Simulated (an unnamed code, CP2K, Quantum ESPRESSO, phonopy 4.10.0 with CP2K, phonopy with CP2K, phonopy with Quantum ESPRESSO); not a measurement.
# HfTe3Pb (Pm-3m): converging finite-displacement phonons, part 3 of 3

Aim: how the phonons of HfTe3Pb (Pm-3m) from displaced cells move with one setting.

Quantum ESPRESSO 7.5; DFT LDA, scalar-relativistic, plane waves, JTH PAW pseudopotentials (first level; the others are named where they enter).

So far, highest optical zone-centre mode (no LO-TO term) (cm⁻¹): step 5 (from forces to phonons, Quantum ESPRESSO LDA (own cell)) 202; step 10 (from forces to phonons, shift 0.001 Å, LDA, phonopy 4.10.0 with CP2K) 200; step 13 (from forces to phonons, shift 0.005 Å, LDA, phonopy 4.10.0 with CP2K) 200; step 16 (from forces to phonons, shift 0.05 Å, LDA, phonopy 4.10.0 with CP2K) 200; step 19 (from forces to phonons, shift 0.1 Å, LDA, phonopy 4.10.0 with CP2K) 201.

The structure was built from a prototype and need not be the compound's stable phase.

## 20. Side by side: Quantum ESPRESSO LDA JTH PAW 40 (own cell) and CP2K LDA DZVP-MOLOPT-SR-GTH 800, shift 0.1 A

Numbers from this step:

```
root-mean-square difference : 19.26 cm⁻¹
largest difference          : 37.87 cm⁻¹
```

Optical modes, paired by symmetry label. Frequencies side by side, by row:

| q (reciprocal lattice) | mode | Quantum ESPRESSO LDA JTH PAW 40 (own cell) (cm⁻¹) | CP2K LDA DZVP-MOLOPT-SR-GTH 800, shift 0.1 A (cm⁻¹) |
| --- | --- | --- | --- |
| 0 0 0 | 1 | -75.55 | -70.58 |
| 0 0 0 | 2 | -75.55 | -70.58 |
| 0 0 0 | 3 | -75.55 | -70.58 |
| 0 0 0 | 4 | -66.75 | -61.94 |
| 0 0 0 | 5 | -66.75 | -61.94 |
| 0 0 0 | 6 | -66.75 | -61.94 |
| 0 0 0 | 7 | -31.82 | 6.05 |
| 0 0 0 | 8 | -31.82 | 6.05 |
| 0 0 0 | 9 | -31.82 | 6.05 |
| 0 0 0 | 13 | 202 | 200.7 |
| 0 0 0 | 14 | 202 | 200.7 |
| 0 0 0 | 15 | 202 | 200.7 |

The largest difference on the solved modes is 37.9 cm⁻¹, 19 % of the first level's highest frequency, on a mode that goes from 32i to 6 cm⁻¹.

## 21. Displaced cells, shift 0.2 Å

The input, forces.py:

```python
import os
import numpy as np
from ase.io import read, write
from ase.units import Rydberg
from ase.calculators.cp2k import CP2K
from glob import glob

INP = '''&FORCE_EVAL
 &DFT
  &XC
   &XC_FUNCTIONAL PADE
   &END
  &END
  &MGRID
   REL_CUTOFF 60
  &END
  &QS
   EPS_DEFAULT 1E-12
  &END
  &KPOINTS
   SCHEME MONKHORST-PACK 8 8 8
   GAMMA_CENTERED T
  &END
  &SCF
   EPS_SCF 2E-8
   SCF_GUESS ATOMIC
   ADDED_MOS 10
   &DIAGONALIZATION
   &END
   &MIXING
    METHOD BROYDEN_MIXING
    ALPHA 0.2
    NBUFFER 10
   &END
   &SMEAR
    METHOD FERMI_DIRAC
    ELECTRONIC_TEMPERATURE 1160
   &END
  &END
 &END
&END'''

def calculator(label):
    return CP2K(command='mpirun -n 4 cp2k.psmp -s', label=label, xc=None, basis_set='DZVP-MOLOPT-SR-GTH', basis_set_file='BASIS_MOLOPT',
                potential_file='GTH_POTENTIALS', pseudo_potential='GTH-PADE', cutoff=800 * Rydberg, max_scf=200,
                stress_tensor=False, print_level='MEDIUM', inp=INP)

forces = []
for name in sorted(glob('POSCAR-*')):
    atoms = read(name, format='vasp')
    atoms.calc = calculator(name.replace('POSCAR', 'disp'))
    forces.append(atoms.get_forces())
    print(name, 'energy', round(atoms.get_potential_energy(), 6), 'eV  largest force', round(float(abs(forces[-1]).max()), 5), 'eV/A', flush=True)
    atoms.calc.close()
np.save('forces.npy', np.array(forces))
```

The input, POSCAR:

```
Pb Hf Te
 1.0000000000000000
     5.4549397000000024    0.0000000000000000    0.0000000000000000
     0.0000000000000000    5.4549397000000024    0.0000000000000000
     0.0000000000000000    0.0000000000000000    5.4549397000000024
 Pb  Hf  Te 
   1   1   3
Direct
  0.0000000000000000  0.0000000000000000  0.0000000000000000
  0.4999999999999999  0.4999999999999999  0.4999999999999999
  0.4999999999999999  0.4999999999999999  0.0000000000000000
  0.4999999999999999  0.0000000000000000  0.4999999999999999
  0.0000000000000000  0.4999999999999999  0.4999999999999999
```

The input, displace.py:

```python
import phonopy
from phonopy.interface.calculator import read_crystal_structure, write_supercells_with_displacements

cell, info = read_crystal_structure('POSCAR', interface_mode='vasp')
ph = phonopy.Phonopy(cell, supercell_matrix=[1, 1, 1], primitive_matrix='P')
ph.generate_displacements(distance=0.2)
write_supercells_with_displacements('vasp', ph.supercell, ph.supercells_with_displacements)
ph.save('phonopy_disp.yaml')
print(len(ph.supercells_with_displacements), 'displaced supercells of', len(ph.supercell), 'atoms')
```

The run is started by

```
$ python displace.py
$ python forces.py
```

The program printed:

```text
POSCAR-001 energy -2121.332673 eV  largest force 0.43956 eV/A
POSCAR-002 energy -2121.146778 eV  largest force 2.14509 eV/A
POSCAR-003 energy -2121.163018 eV  largest force 1.95486 eV/A
```

The largest force components lie between 0.44 and 2.1 eV/Å.

## 22. Force constants by phonopy, shift 0.2 Å

The input, phonons.py:

```python
import numpy as np
import phonopy

ph = phonopy.load('phonopy_disp.yaml', produce_fc=False, is_nac=False)
f = np.load('forces.npy')
ph.forces = f - f.mean(axis=1, keepdims=True)
ph.produce_force_constants()
ph.symmetrize_force_constants()
ph.run_qpoints([[0, 0, 0]])
print('THz', np.round(ph.qpoints.frequencies[0], 3))
ph.set_irreps([0, 0, 0], degeneracy_tolerance=0.05)
ph.show_irreps()
```

The run is started by

```
$ python phonons.py
```

The program printed:

```text
THz [-2.108 -2.108 -2.108 -1.873 -1.873 -1.873 -0.    -0.     0.     0.341
  0.341  0.341  6.182  6.182  6.182]

-------------------------------
  Irreducible representations
-------------------------------
q-point: [0. 0. 0.]
Point group: m-3m
Point group at q-point: m-3m

Original rotation matrices:

     1         2         3         4         5         6
 --------  --------  --------  --------  --------  --------
  1  0  0  -1  0  0   0 -1  0   0  1  0  -1  0  0   1  0  0
  0  1  0   0 -1  0   1  0  0  -1  0  0   0 -1  0   0  1  0
  0  0  1   0  0 -1   0  0  1   0  0 -1   0  0  1   0  0 -1

     7         8         9        10        11        12
 --------  --------  --------  --------  --------  --------
[...]
13        14        15        16        17        18
 --------  --------  --------  --------  --------  --------
[...]
37        38        39        40        41        42
[...]
43        44        45        46        47        48
[...]
Transformation matrix:

 1.000  0.000  0.000
 0.000  1.000  0.000
[...]
C2        sgd       C3        S6        C4        S4
[...]
C3        S6        C2        sgd       C3        S6
[...]
C4        S4        C3        S6        C4        S4
[...]
C3        S6        C2        sgd       C3        S6
 --------  --------  --------  --------  --------  --------
[...]
C2        sgd       C3        S6        C4        S4
 --------  --------  --------  --------  --------  --------
[...]
0  0 -1   0  0  1   0  0 -1   0  0  1   0  0 -1   0  0  1
  0 -1  0   0  1  0  -1  0  0   1  0  0   0  1  0   0 -1  0

Character table:

  1 (  -2.108): T1u
    ( 3,   0.0) ( 3, 180.0) ( 1,   0.0) ( 1, 180.0) ( 1, 180.0) ( 1,   0.0)
    ( 1,   0.0) ( 1, 180.0) ( 1, 180.0) ( 1,   0.0) ( 1, 180.0) ( 1,   0.0)
    ( 1, 180.0) ( 1,   0.0) ( 1, 180.0) ( 1,   0.0) ( 0,   0.0) ( 0,   0.0)
[...]
4 (  -1.873): T2u
[...]
7 (   0.000): T1u
[...]
10 (   0.341): T1u
[...]
13 (   6.182): T1u
[...]
( 0,   0.0) ( 0,   0.0) ( 1, 180.0) ( 1,   0.0) ( 0,   0.0) ( 0,   0.0)
    ( 1, 180.0) ( 1,   0.0) ( 0,   0.0) ( 0,   0.0) ( 1,   0.0) ( 1, 180.0)
```

The highest optical mode goes from 202 cm⁻¹ in the first run to 206 cm⁻¹ in the same cell.

## 23. The two compared: Quantum ESPRESSO LDA JTH PAW 40 (own cell) and CP2K LDA DZVP-MOLOPT-SR-GTH 800, shift 0.2 A

Worked out from the results:

```
root-mean-square difference : 21.97 cm⁻¹
largest difference          : 43.21 cm⁻¹
```

Optical modes, paired by symmetry label. Frequencies side by side, by row:

| q (reciprocal lattice) | mode | Quantum ESPRESSO LDA JTH PAW 40 (own cell) (cm⁻¹) | CP2K LDA DZVP-MOLOPT-SR-GTH 800, shift 0.2 A (cm⁻¹) |
| --- | --- | --- | --- |
| 0 0 0 | 1 | -75.55 | -70.31 |
| 0 0 0 | 2 | -75.55 | -70.31 |
| 0 0 0 | 3 | -75.55 | -70.31 |
| 0 0 0 | 4 | -66.75 | -62.47 |
| 0 0 0 | 5 | -66.75 | -62.47 |
| 0 0 0 | 6 | -66.75 | -62.47 |
| 0 0 0 | 7 | -31.82 | 11.39 |
| 0 0 0 | 8 | -31.82 | 11.39 |
| 0 0 0 | 9 | -31.82 | 11.39 |
| 0 0 0 | 13 | 202 | 206.2 |
| 0 0 0 | 14 | 202 | 206.2 |
| 0 0 0 | 15 | 202 | 206.2 |

The largest difference on the solved modes is 43.2 cm⁻¹, 21 % of the first level's highest frequency, on a mode that goes from 32i to 11 cm⁻¹.

## 24. The ladder

Results are set side by side.

Optical modes at the zone centre, no LO-TO term. Levels:

| level | volume (Å³/atom) | highest (cm⁻¹) | median (cm⁻¹) | lowest optical (cm⁻¹) | imaginary modes |
| --- | --- | --- | --- | --- | --- |
| Quantum ESPRESSO LDA JTH PAW 40 (own cell) | 32.46 | 202 | -49.3 | -75.5 | 9 |
| CP2K LDA DZVP-MOLOPT-SR-GTH 800, shift 0.02 A | 32.46 | 199.8 | -22.2 | -70.5 | 6 |
| CP2K LDA DZVP-MOLOPT-SR-GTH 800, shift 0.001 A | 32.46 | 199.7 | -22 | -70.5 | 6 |
| CP2K LDA DZVP-MOLOPT-SR-GTH 800, shift 0.005 A | 32.46 | 199.7 | -22 | -70.5 | 6 |
| CP2K LDA DZVP-MOLOPT-SR-GTH 800, shift 0.05 A | 32.46 | 199.9 | -23.3 | -70.5 | 6 |
| CP2K LDA DZVP-MOLOPT-SR-GTH 800, shift 0.1 A | 32.46 | 200.7 | -27.9 | -70.6 | 6 |
| CP2K LDA DZVP-MOLOPT-SR-GTH 800, shift 0.2 A | 32.46 | 206.2 | -25.5 | -70.3 | 6 |

The highest mode spans 199.7 to 206.2 cm⁻¹ over the rows.

## 25. Outcome

| Quantity | Value |
| --- | --- |
| space group after relaxation | Pm-3m |
| highest and lowest optical mode, Quantum ESPRESSO LDA JTH PAW 40 (own cell) | 202 and -76 cm⁻¹ |
| highest and lowest optical mode, CP2K LDA DZVP-MOLOPT-SR-GTH 800, shift 0.02 A | 200 and -70 cm⁻¹ |
| highest and lowest optical mode, CP2K LDA DZVP-MOLOPT-SR-GTH 800, shift 0.001 A | 200 and -70 cm⁻¹ |
| highest and lowest optical mode, CP2K LDA DZVP-MOLOPT-SR-GTH 800, shift 0.005 A | 200 and -70 cm⁻¹ |
| highest and lowest optical mode, CP2K LDA DZVP-MOLOPT-SR-GTH 800, shift 0.05 A | 200 and -70 cm⁻¹ |
| highest and lowest optical mode, CP2K LDA DZVP-MOLOPT-SR-GTH 800, shift 0.1 A | 201 and -71 cm⁻¹ |
| highest and lowest optical mode, CP2K LDA DZVP-MOLOPT-SR-GTH 800, shift 0.2 A | 206 and -70 cm⁻¹ |
| highest optical zone-centre mode (no LO-TO term) (first level) | 202.0 cm⁻¹ |

What this shows: Beside shift 0.02 A, shift 0.001 A and shift 0.005 A hold all modes within the tolerance of 2 cm⁻¹, while shift 0.1 A moves one by 11.4 cm⁻¹. Against the plane-wave reference shift 0.02 A misses by 12 % of its highest frequency (root mean square), an offset that the series doesn't resolve (program, basis, potentials). With Quantum ESPRESSO LDA the optical modes of HfTe3Pb at the zone centre run from 76i to 202 cm⁻¹, so the structure is a saddle point at this level. Every level has imaginary modes at the zone centre, so this structure is a saddle point. All members share one cell. Only the limit of small shifts gives harmonic frequencies; anharmonic terms grow as the square of the shift, soonest in soft modes. Linewidths and thermal expansion are left out. Spin-orbit coupling is left out, which can matter for the heavy elements here. In a metal the frequencies hang on the k mesh and the smearing, most of all near Kohn anomalies. The unnamed code's run uses PAW files made for PBE under another functional. The structure is a hypothetical one, built on a prototype. The electrons are smeared by 0.0999611 eV in the forces, which acts like an electron temperature; in a metal or semimetal, modes can move by several per cent with it and with the k mesh.

[Host names and launcher messages were left out of these logs when they were recorded.]

[Logs are printed without paths, hosts, clocks, repeated set-up lines and the standing remarks that a program may print on its own settings, such as how far it seeks lower states.]

[Hosts, paths, dates, database ids (printed as entryN), source tags and the programs' standing remarks are cut or masked in the printed files.]
